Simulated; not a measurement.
# Simulated STM of 2H-TaSSe, 3 layers, 2H stacking

Aim: Tersoff-Hamann images and vacuum spectra of 2H-TaSSe, 3 layers, 2H stacking.

Method: plane-wave DFT, PBE-D4, built-in PAW, in the first sound run; inputs show where later runs differ.

## Step 1: The structure

The cell holds 9 atoms: 3 Se, 3 Ta and 3 S. Cell: a = 3.405 Å, b = 3.405 Å, c = 64.974 Å, α = 90.0°, β = 90.0°, γ = 120.0°. Vacuum lies along c.

As a file:

```cif
data_structure
_symmetry_space_group_name_H-M 'P 1'
_symmetry_Int_Tables_number 1
_cell_length_a 3.4050
_cell_length_b 3.4050
_cell_length_c 64.9736
_cell_angle_alpha 90.000
_cell_angle_beta 90.000
_cell_angle_gamma 120.000
_cell_volume 652.38
loop_
_atom_site_label
_atom_site_type_symbol
_atom_site_fract_x
_atom_site_fract_y
_atom_site_fract_z
_atom_site_occupancy
Se1 Se 0.33333 0.66667 0.36938 1
Ta2 Ta 0.00000 0.00000 0.39898 1
S3 S 0.33333 0.66667 0.42517 1
Se4 Se 0.00000 0.00000 0.47211 1
Ta5 Ta 0.33333 0.66667 0.50170 1
S6 S 0.00000 0.00000 0.52789 1
Se7 Se 0.33333 0.66667 0.57483 1
Ta8 Ta 0.00000 0.00000 0.60443 1
S9 S 0.33333 0.66667 0.63062 1
```

## Step 2: Relaxing the slab

The starting cell is a guess, so the in-plane lattice and the atoms are relaxed first, with the slab cut off from its images along the normal.

Input file input.yaml:

```yaml
crystal:
  lattice:
    - [3.405, 0.0, 0.0]
    - [-1.7025, 2.9488164999, 0.0]
    - [0.0, 0.0, 64.9736152417]
  atoms:
    - { symbol: Se, position: [0.3333333333, 0.6666666667, 0.369380708] }
    - { symbol: Ta, position: [0.0, 0.0, 0.3989769211], spin: 1.0 }
    - { symbol: S, position: [0.3333333333, 0.6666666667, 0.4251654816] }
    - { symbol: Se, position: [0.0, 0.0, 0.4721076132] }
    - { symbol: Ta, position: [0.3333333333, 0.6666666667, 0.5017038262], spin: -1.0 }
    - { symbol: S, position: [0.0, 0.0, 0.5278923868] }
    - { symbol: Se, position: [0.3333333333, 0.6666666667, 0.5748345184] }
    - { symbol: Ta, position: [0.0, 0.0, 0.6044307315], spin: 1.0 }
    - { symbol: S, position: [0.3333333333, 0.6666666667, 0.630619292] }
  periodic: [true, true, false]
magnetization:
  spin_polarized: true
kpoints:
  mp_grid: { grid: [9, 9, 1] }
hamiltonian:
  xc: pbe
  dispersion: d4
scf:
  occupations: { method: fermi_dirac, width: 0.05 }
  convergence: { dr2_threshold: 1.0e-09 }
relax:
  f_tol: 0.015
  max_steps: 90
  cell: {}
output:
  write_potential: true
  write_density: true
  volumetric_format: npy
```

The run is started by

```
$ dft run input.yaml --threads 4 --pin off --max-ram 6144MiB --backend cpu --events-out ev --progress --plain --runs-dir out
```

Numbers of over 12 decimals in the logs are rounded to 6 here.

What it wrote:

```text
Warning: relax.cell: scf.convergence.dr2_threshold = 1e-9 eV is looser than the 1.23698431483e-10 eV advised for a relaxation that steers and ends on the stress (1e-10 eV for each atom of the cell: 9, times the square of relax.cell.stress_2d_tol = 0.05 N/m over 27.0 Å (the atoms' height at the walk's start and 5 Å past either face), 1.854e-2 GPa, over a crystal's default 0.05). What an SCF threshold leaves in a stress goes as its square root, and in the free energy as the threshold itself, and one threshold admits the most on a small cell: [figures from the program's tests cut] Set scf.convergence.dr2_threshold to 1.23698431483e-10 eV or tighter. [rest of the remark cut]
Engine: dft, aarch64-unknown-linux-gnu
Pseudopotentials: kind: paw
Pseudopotential: Se, paw, valence charge 16, recommended cutoff 420 eV (normal), Se.paw
Pseudopotential: Ta, paw, valence charge 13, recommended cutoff 420 eV (normal), Ta.paw
Pseudopotential: S, paw, valence charge 6, recommended cutoff 420 eV (normal), S.paw
Functional definition: PBE
  parameter kappa = 0.804
  parameter beta = 0.066725
  exchange = pbe_x(kappa = kappa, mu = beta*pi^2/3)
  correlation = pbe_c(beta = beta)
Crystal: 9 atoms, lattice volume = 652.382 Å³
Basis set: ecut = 420 eV, 12781 PW (Γ), exchange–correlation on 48×48×900 points (8 copies of the dense FFT grid, shifted against one another)
Bands: 65, of which v1, the nominal top of the filled ones, is band 53 counted from 1 (52 counted from 0)
Symmetry: 6 space group operations
Space group: P3m1 (ITA 156), of the structure as read, at distance tolerance 8.7e-5 Å
Magnetic group: BNS 156.49 (UNI 1279), of the structure as read, at distance tolerance 8.7e-5 Å
k-points: 12 of 81 (time reversal used)
Non-local potential: Se, projectors of the file, l = 0: 2, l = 1: 2, l = 2: 3, l = 3: 1
Non-local potential: Ta, projectors of the file, l = 0: 3, l = 1: 2, l = 2: 2, l = 3: 1
Non-local potential: S, projectors of the file, l = 0: 2, l = 1: 2, l = 2: 2
PAW form: soft (Blöchl's): semilocal exchange-correlation on the pseudo side does not see the compensation charge
PAW one-centre angular grid: Se, 590 points (default); XC on 64 Gauss nodes
PAW one-centre angular grid: Ta, 590 points (default); XC on 64 Gauss nodes
PAW one-centre angular grid: S, 110 points (default); XC on 64 Gauss nodes
Initial density: superposition of atomic densities (neutral atoms: chi_scale 0, normalization atom)
Starting moments: Σ|m| = 3 μB on 3 of 9 sites
Initial wavefunctions: pseudopotential atomic-orbital guess
Functional: x = pbe(κ = 0.804, μ = 0.219515), c = pbe(β = 0.066725)
SCF iter   1: F=—  HF=-48920.911994 eV  |F-HF|=—  |Δ(HF+E_count)|=         —  Δρ=1.21e-2 (↑1.21e-2 ↓1.13e-2)  dr2=5.30e0  dr2_m=8.37e-2  M=0.686 μB ∫|m|=2.351 μB  β_m=0.30  ethr=3.10e-3  ⟨swp⟩=10.4  Hψ=7940  notcnv=0  defer=30
Mixer restart at iter 1: flushing history
preconditioner: auto → LDOS  [metal: Δε(μ)=0.017 eV  Ē_g=8.072 eV  σ=0.050 eV  W_gap=0.08  n_scr=40 (ndim 8)  ℏωp=10.4 eV  f_vac=0.682  D(μ)=4.36/eV (n_scr^D=22)]
spin=Collinear: LDOS preconditioning applied to the charge; magnetization (m = ρ↑ − ρ↓) channel mixes plain (no charge-response kernel on spin).
SCF iter   2: F=—  HF=-48919.973348 eV  |F-HF|=—  |Δ(HF+E_count)|=   9.39e-1  Δρ=8.00e-3 (↑8.00e-3 ↓7.45e-3)  dr2=2.06e0  dr2_m=4.41e-2  M=0.681 μB ∫|m|=2.271 μB  β_m=0.51  ethr=3.10e-3  ⟨swp⟩=2.8  Hψ=2478  notcnv=0  defer=104
SCF iter   3: F=—  HF=-48919.650825 eV  |F-HF|=—  |Δ(HF+E_count)|=   3.23e-1  Δρ=2.36e-3 (↑2.31e-3 ↓2.36e-3)  dr2=6.31e-2  dr2_m=5.90e-3  M=0.656 μB ∫|m|=2.063 μB  β_m=0.68  ethr=1.96e-3  ⟨swp⟩=4.0  Hψ=3136  notcnv=0  defer=104
SCF iter   4: F=—  HF=-48919.684644 eV  |F-HF|=—  |Δ(HF+E_count)|=         —  Δρ=1.25e-3 (↑1.25e-3 ↓1.01e-3)  dr2=2.32e-2  dr2_m=5.37e-3  M=0.602 μB ∫|m|=1.786 μB  β_m=0.68  ethr=6.01e-5  ⟨swp⟩=4.2  Hψ=3744  notcnv=0  defer=97
SCF iter   5: F=—  HF=-48919.683854 eV  |F-HF|=—  |Δ(HF+E_count)|=   7.90e-4  Δρ=5.49e-4 (↑5.12e-4 ↓5.49e-4)  dr2=5.27e-3  dr2_m=1.56e-3  M=0.591 μB ∫|m|=1.710 μB  β_m=0.84  ethr=2.21e-5  ⟨swp⟩=2.9  Hψ=2899  notcnv=0  defer=97
SCF iter   6: F=—  HF=-48919.685772 eV  |F-HF|=—  |Δ(HF+E_count)|=   1.92e-3  Δρ=3.11e-4 (↑3.11e-4 ↓2.73e-4)  dr2=1.01e-3  dr2_m=4.43e-4  M=0.573 μB ∫|m|=1.603 μB  β_m=0.81  ethr=5.02e-6  ⟨swp⟩=3.0  Hψ=2716  notcnv=0  defer=97
SCF iter   7: F=—  HF=-48919.686437 eV  |F-HF|=—  |Δ(HF+E_count)|=   6.65e-4  Δρ=1.52e-4 (↑1.52e-4 ↓1.47e-4)  dr2=6.29e-5  dr2_m=1.26e-4  M=0.560 μB ∫|m|=1.527 μB  β_m=0.90  ethr=9.58e-7  ⟨swp⟩=3.3  Hψ=3370  notcnv=0  defer=98
SCF iter   8: F=—  HF=-48919.686795 eV  |F-HF|=—  |Δ(HF+E_count)|=   3.57e-4  Δρ=8.56e-5 (↑8.56e-5 ↓8.34e-5)  dr2=1.21e-4  dr2_m=3.99e-5  M=0.551 μB ∫|m|=1.466 μB  β_m=0.95  ethr=5.99e-8  ⟨swp⟩=4.1  Hψ=3821  notcnv=0  defer=98
SCF iter   9: F=—  HF=-48919.686992 eV  |F-HF|=—  |Δ(HF+E_count)|=   1.97e-4  Δρ=3.53e-5 (↑3.53e-5 ↓3.34e-5)  dr2=1.67e-4  dr2_m=5.05e-6  M=0.542 μB ∫|m|=1.396 μB  β_m=0.98  ethr=5.99e-8  ⟨swp⟩=4.0  Hψ=3729  notcnv=0  defer=98
SCF iter  10: F=—  HF=-48919.686992 eV  |F-HF|=—  |Δ(HF+E_count)|=   2.63e-7  Δρ=2.82e-5 (↑2.82e-5 ↓2.55e-5)  dr2=3.63e-5  dr2_m=3.82e-6  M=0.543 μB ∫|m|=1.397 μB  β_m=0.99  ethr=5.99e-8  ⟨swp⟩=2.0  Hψ=2171  notcnv=0  defer=98
SCF iter  11: F=—  HF=-48919.687012 eV  |F-HF|=—  |Δ(HF+E_count)|=   1.97e-5  Δρ=8.81e-6 (↑8.81e-6 ↓7.81e-6)  dr2=4.62e-6  dr2_m=2.77e-7  M=0.544 μB ∫|m|=1.374 μB  β_m=0.89  ethr=3.46e-8  ⟨swp⟩=3.0  Hψ=3025  notcnv=0  defer=98
SCF iter  12: F=—  HF=-48919.687012 eV  |F-HF|=—  |Δ(HF+E_count)|=   2.02e-7  Δρ=6.08e-6 (↑6.08e-6 ↓5.76e-6)  dr2=1.16e-6  dr2_m=1.95e-7  M=0.545 μB ∫|m|=1.372 μB  β_m=0.95  ethr=4.40e-9  ⟨swp⟩=3.0  Hψ=3088  notcnv=0  defer=98
SCF iter  13: F=—  HF=-48919.687013 eV  |F-HF|=—  |Δ(HF+E_count)|=   4.10e-7  Δρ=4.89e-6 (↑4.06e-6 ↓4.89e-6)  dr2=5.24e-7  dr2_m=8.99e-8  M=0.547 μB ∫|m|=1.373 μB  β_m=0.89  ethr=1.11e-9  ⟨swp⟩=3.2  Hψ=2958  notcnv=0  defer=98
SCF iter  14: F=—  HF=-48919.687013 eV  |F-HF|=—  |Δ(HF+E_count)|=   2.51e-7  Δρ=2.75e-6 (↑2.61e-6 ↓2.75e-6)  dr2=1.74e-7  dr2_m=3.86e-8  M=0.549 μB ∫|m|=1.372 μB  β_m=0.94  ethr=4.99e-10  ⟨swp⟩=3.0  Hψ=3151  notcnv=0  defer=98
SCF iter  15: F=—  HF=-48919.687013 eV  |F-HF|=—  |Δ(HF+E_count)|=   1.95e-7  Δρ=1.19e-6 (↑8.10e-7 ↓1.19e-6)  dr2=2.54e-7  dr2_m=4.10e-9  M=0.551 μB ∫|m|=1.373 μB  β_m=0.92  ethr=1.65e-10  ⟨swp⟩=3.2  Hψ=3373  notcnv=0  defer=98
[...]
relax step   6: F+E_penalty+E_count = -48921.40274374 eV  Δ(F+E_penalty+E_count) = -3.510e-4 eV  max|allowed force component| = 2.665e-2 eV/Å  Δτ_max = 0.0247 Å  P = +0.115 N/m  Ω = 641.653 Å³  energy of the carried Pulay correction = +4.130e-4 eV  fix = [c, alpha, beta]  reactions: c +0.000 N/m  (11 SCF iters, accepted)
[...]
relax step   7: F+E_penalty+E_count = -48921.40279706 eV  Δ(F+E_penalty+E_count) = -5.333e-5 eV  max|allowed force component| = 6.901e-3 eV/Å  Δτ_max = 0.0073 Å  P = -0.041 N/m  Ω = 641.822 Å³  energy of the carried Pulay correction = +4.065e-4 eV  fix = [c, alpha, beta]  reactions: c -0.000 N/m  (7 SCF iters, accepted)
Initial wavefunctions: pseudopotential atomic-orbital guess (no wavefunctions were taken with the density)
iter 1 solved again at ethr=5.46e-7 eV; its pass at ethr=3.10e-3 eV (dr2=5.73e-4 eV) is discarded
SCF iter   1: F=—  HF=-48921.402504 eV  |F-HF|=—  |Δ(HF+E_count)|=         —  Δρ=4.92e-6 (↑4.92e-6 ↓4.92e-6)  dr2=9.29e-8  dr2_m=1.43e-10  M=-0.000 μB ∫|m|=0.000 μB  β_m=0.65  ethr=5.46e-7  ⟨swp⟩=5.7  Hψ=14548  notcnv=0
eigensolver tolerance schedule: the retry pair's looser diagonalisation over-reported the residual by 6165.48 of it (diagonalisation noise at an unbounded share of the residual, at the tolerance the schedule requests for it); recorded, not acted on — ethr = c·dr2/N_el stays at c = 1.0e-1
preconditioner: auto → LDOS  [metal: Δε(μ)=0.041 eV  Ē_g=8.435 eV  σ=0.050 eV  W_gap=0.20  n_scr=36 (ndim 8)  ℏωp=10.5 eV  f_vac=0.702  D(μ)=7.69/eV (n_scr^D=30)]
spin=Collinear: LDOS preconditioning applied to the charge; magnetization (m = ρ↑ − ρ↓) channel mixes plain (no charge-response kernel on spin).
SCF iter   2: F=—  HF=-48921.402345 eV  |F-HF|=—  |Δ(HF+E_count)|=   1.58e-4  Δρ=1.99e-6 (↑1.99e-6 ↓1.99e-6)  dr2=5.42e-8  dr2_m=1.05e-10  M=-0.000 μB ∫|m|=0.000 μB  β_m=0.50  ethr=8.85e-11  ⟨swp⟩=6.0  Hψ=5811  notcnv=0
SCF iter   3: F=—  HF=-48921.402345 eV  |F-HF|=—  |Δ(HF+E_count)|=   8.43e-9  Δρ=1.08e-6 (↑1.07e-6 ↓1.08e-6)  dr2=5.12e-9  dr2_m=8.58e-11  M=-0.000 μB ∫|m|=0.000 μB  β_m=0.63  ethr=5.16e-11  ⟨swp⟩=2.7  Hψ=2407  notcnv=0
SCF iter   4: F=-48921.402345 eV  HF=-48921.402345 eV  |F-HF|=3.11e-9  |Δ(HF+E_count)|=   8.03e-9  Δρ=2.06e-7 (↑2.06e-7 ↓2.01e-7)  dr2=3.60e-10  dr2_m=3.04e-11  M=-0.000 μB ∫|m|=0.000 μB  ethr=1.00e-12  ⟨swp⟩=15.3  Hψ=14098  notcnv=0
the starting moments were not kept: the SCF closed with an absolute magnetisation of 1.5e-4 μB, where they sum to 3 μB in size (3 sites). That is at most 0.1 of that sum.
SCF 8 converged in 4 iterations: F = -48921.402345 eV  dr2 = 3.60e-10
relax step   8: F+E_penalty+E_count = -48921.40234532 eV  Δ(F+E_penalty+E_count) = +4.517e-4 eV  max|allowed force component| = 6.843e-3 eV/Å  Δτ_max = 0.0000 Å  P = -0.039 N/m  Ω = 641.822 Å³  fix = [c, alpha, beta]  reactions: c -0.000 N/m  stress off target by 3.93e-2 N/m on what of the cell is left free  SCF on the basis re-selected at this cell (its energy is not comparable with the rows above)  (4 SCF iters)
basis re-selected at this cell: Δ(F+E_penalty+E_count) = +4.517e-4 eV, ΔP = +0.002 N/m vs the last step (what re-selecting the basis moved, of the pressure what is left beyond the Pulay correction that the steps carried, after the strain that the cell walked since its last selection, with what the two solves' SCF thresholds leave and, on support functions, any second-order correction that the steps lacked; it is no m [...]
WARN: The output density's exchange-correlation potential varies sharply where the density is thin. Do not read a vacuum level from v_tot or v_xc, or from such a field of the output density. On a cell that repeats whose density bears no net charge and no dipole along the vacuum's axis use v_es (v_loc + v_h of the components); under efield.dipole_correction with no amplitude use v_es + v_field, which holds any externa [...]
SCF converged after 4 iterations
Magnetization: -0.0001 μB (52.5000 up, 52.5000 down)
Absolute magnetization: 0.0002 μB (∫|ρ↑−ρ↓|, with the PAW one-centre terms)
Spin contamination: 0.0000 ħ² per cell (⟨S²⟩ above its minimum at these occupations)
Per-site moments (μB) at R_I (Å): [(-9.593575162203303e-7, 1.075001), (-1.4323744412962679e-5, 1.016920), (-1.6766038304409438e-6, 1.016920), (1.0158839125510652e-6, 1.073909), (1.8014849943926157e-5, 1.017792), (1.964199048381906e-6, 1.017792), (-1.992023216015187e-6, 1.073588), (-3.209909984424674e-5, 1.018340), (-4.500489934653781e-6, 1.018340)]
Free energy (F): -48921.402345 eV
Harris-Foulkes:  -48921.402345 eV  (|F-HF|=3.11e-9)
Internal energy: -48921.339899 eV  (E = F + TS)
E sigma→0 (E₀):  -48921.371122 eV
Entropy (-TS):   -0.062446 eV (-6.938 meV/atom)
Fermi energy:    -5.606667 eV
--- Per-component energies (eV) ---
  E_band       = -3293.101298
  E_kinetic    = 1777.313274
  E_local      = -1035456.068767  (includes V_loc(G=0)·N_el)
  E_nonlocal   = -1659.304125
  E_hartree    = 516457.018364
  E_xc         = -1261.786313
  E_vxc        = -1172.227692  (∫ρ·V_xc dr)
  E_paw        = -32724.399862  (= ΣΔE_a)
  E_vpaw       = 303.154270  (= ΣTr[D̂ρ^β])
  E_aug_tail   = -0.001321  (compensation charges beyond the density's cutoff)
  E_ewald      = 503948.717974
  E_disp       = -2.829123  (pairwise vdW)
  E_smearing   = -0.062446  (= −TS)
  E_closure    = 0.000000  (closes the sum)
  Σ components = -48921.402345   (vs F -48921.402345, Δ=0.00e0)
--- Forces (eV/Å), atoms counted from 1 ---
  atom   1  Se     0.00000000    -0.00000000     0.00352333
  atom   2  Ta     0.00000000    -0.00000000    -0.00211910
  atom   3  S      0.00000000    -0.00000000    -0.00441235
  atom   4  Se    -0.00000000     0.00000000     0.00684277
  atom   5  Ta     0.00000000     0.00000000    -0.00292480
  atom   6  S      0.00000000     0.00000000     0.00241257
  atom   7  Se     0.00000000    -0.00000000    -0.00087384
  atom   8  Ta     0.00000000    -0.00000000    -0.00121867
  atom   9  S      0.00000000    -0.00000000    -0.00122867
  max |Σ_I F_I| component: 1.25e-6 eV/Å
--- 2D stress c σ (N/m, compression-positive) ---
       -0.039252       0.000000       0.000000
        0.000000      -0.039252      -0.000000
        0.000000      -0.000000      -0.000000
  P = ½ c Tr σ = -0.0393 N/m
--- Band table (eV; the first three rows and the last of 24) ---
  k-point 0 ↑: bands = [... 49 lower, -6.4491, -6.4491, -4.8967, -4.5327, -4.2753, -2.3763, -2.3763, -2.3734, ... 8 higher]
  k-point 1 ↑: bands = [... 49 lower, -6.5998, -6.2862, -4.9891, -4.7952, -4.6848, -2.7057, -2.6319, -2.5758, ... 8 higher]
  k-point 2 ↑: bands = [... 49 lower, -6.8615, -6.5180, -5.5342, -5.4706, -5.4305, -3.0405, -2.8316, -2.6801, ... 8 higher]
  k-point 11 ↓: bands = [... 49 lower, -7.3429, -7.3145, -5.0539, -4.9799, -4.9062, -3.3329, -3.3310, -3.3277, ... 8 higher]
  the weakly bound empty levels are not read free of the cell's end (no_gap_told)
--- Relaxed structure (7 steps of the walk, 7 accepted, 1 SCFs on fresh bases) ---
  F+E_penalty+E_count = -48921.40234532 eV   max|allowed force component| = 6.843e-3 eV/Å   (the final SCF, on the basis selected at the relaxed cell)
  cell:  # Å, volume = 641.8222 Å³
    - [3.377330, -2.0479732464925666e-18, 0]
    - [-1.688665, 2.924854, 0]
    - [0, 0, 64.9736152417]
  atoms:
    - { symbol: Se, position: [0.333333, 0.666667, 0.378469] }
    - { symbol: Ta, position: [0, -3.083952846216893e-17, 0.405080] }
    - { symbol: S, position: [0.333333, 0.666667, 0.428296] }
    - { symbol: Se, position: [0, -3.083952846216884e-17, 0.475051] }
    - { symbol: Ta, position: [0.333333, 0.666667, 0.501601] }
    - { symbol: S, position: [0, -3.083952846216884e-17, 0.524870] }
    - { symbol: Se, position: [0.333333, 0.666667, 0.571793] }
    - { symbol: Ta, position: [0, -3.0839528462168936e-17, 0.598324] }
    - { symbol: S, position: [0.333333, 0.666667, 0.621627] }
```

Run time: 4.8 min. Hardware: 4 threads of Arm Neoverse V2, shared host; peak memory 1.8 GiB; 19 min of CPU time.

The steps of the relaxation:

| step | energy less that of the first step (eV) | largest force component (eV/Å) | volume (Å³) |
| --- | --- | --- | --- |
| 1 | 0.0000 | 2.5378 | 652.38 |
| 2 | -1.6456 | 0.4725 | 643.15 |
| 3 | -1.6965 | 0.1258 | 640.04 |
| 4 | -1.7146 | 0.0783 | 643.69 |
| 5 | -1.7154 | 0.0137 | 640.42 |
| 6 | -1.7157 | 0.0267 | 641.65 |
| 7 | -1.7158 | 0.0069 | 641.82 |
| 8* | -1.7153 | 0.0068 | 641.82 |

Relaxation steps marked * repeat the geometry before them on a plane-wave basis chosen anew for their cell, so energy and pressure can jump there.

The run keeps the 6 symmetry operations that it works with, so distortions that break them were not tested.

| cell as run | before | after | change |
| --- | --- | --- | --- |
| a (Å) | 3.405 | 3.377 | -0.8 % |
| b (Å) | 3.405 | 3.377 | -0.8 % |

The atoms that moved most (Å, along periodic axes as changes of fractional coordinates times the final cell, across vacuum about the mean position):

| atom | dx | dy | dz | length |
| --- | --- | --- | --- | --- |
| Se1 | 0.000 | 0.000 | 0.591 | 0.591 |
| S9 | 0.000 | 0.000 | -0.584 | 0.584 |
| Ta8 | 0.000 | 0.000 | -0.397 | 0.397 |
| Ta2 | 0.000 | 0.000 | 0.397 | 0.397 |
| S3 | 0.000 | 0.000 | 0.203 | 0.203 |
| Se7 | 0.000 | 0.000 | -0.198 | 0.198 |
| S6 | 0.000 | 0.000 | -0.196 | 0.196 |
| Se4 | 0.000 | 0.000 | 0.191 | 0.191 |

This step gave:

```
energy at zero smearing : -48921.3711 eV
```

The lattice constant a goes from 3.405 to 3.377 Å.

(Continued in part 2 of 3.)

[Logs are printed without paths, hosts, clocks, repeated set-up lines and the standing remarks that a program may print on its own settings, such as how far it seeks lower states.]

[Hosts, paths, dates, database ids (printed as entryN), source tags and the programs' standing remarks are cut or masked in the printed files.]
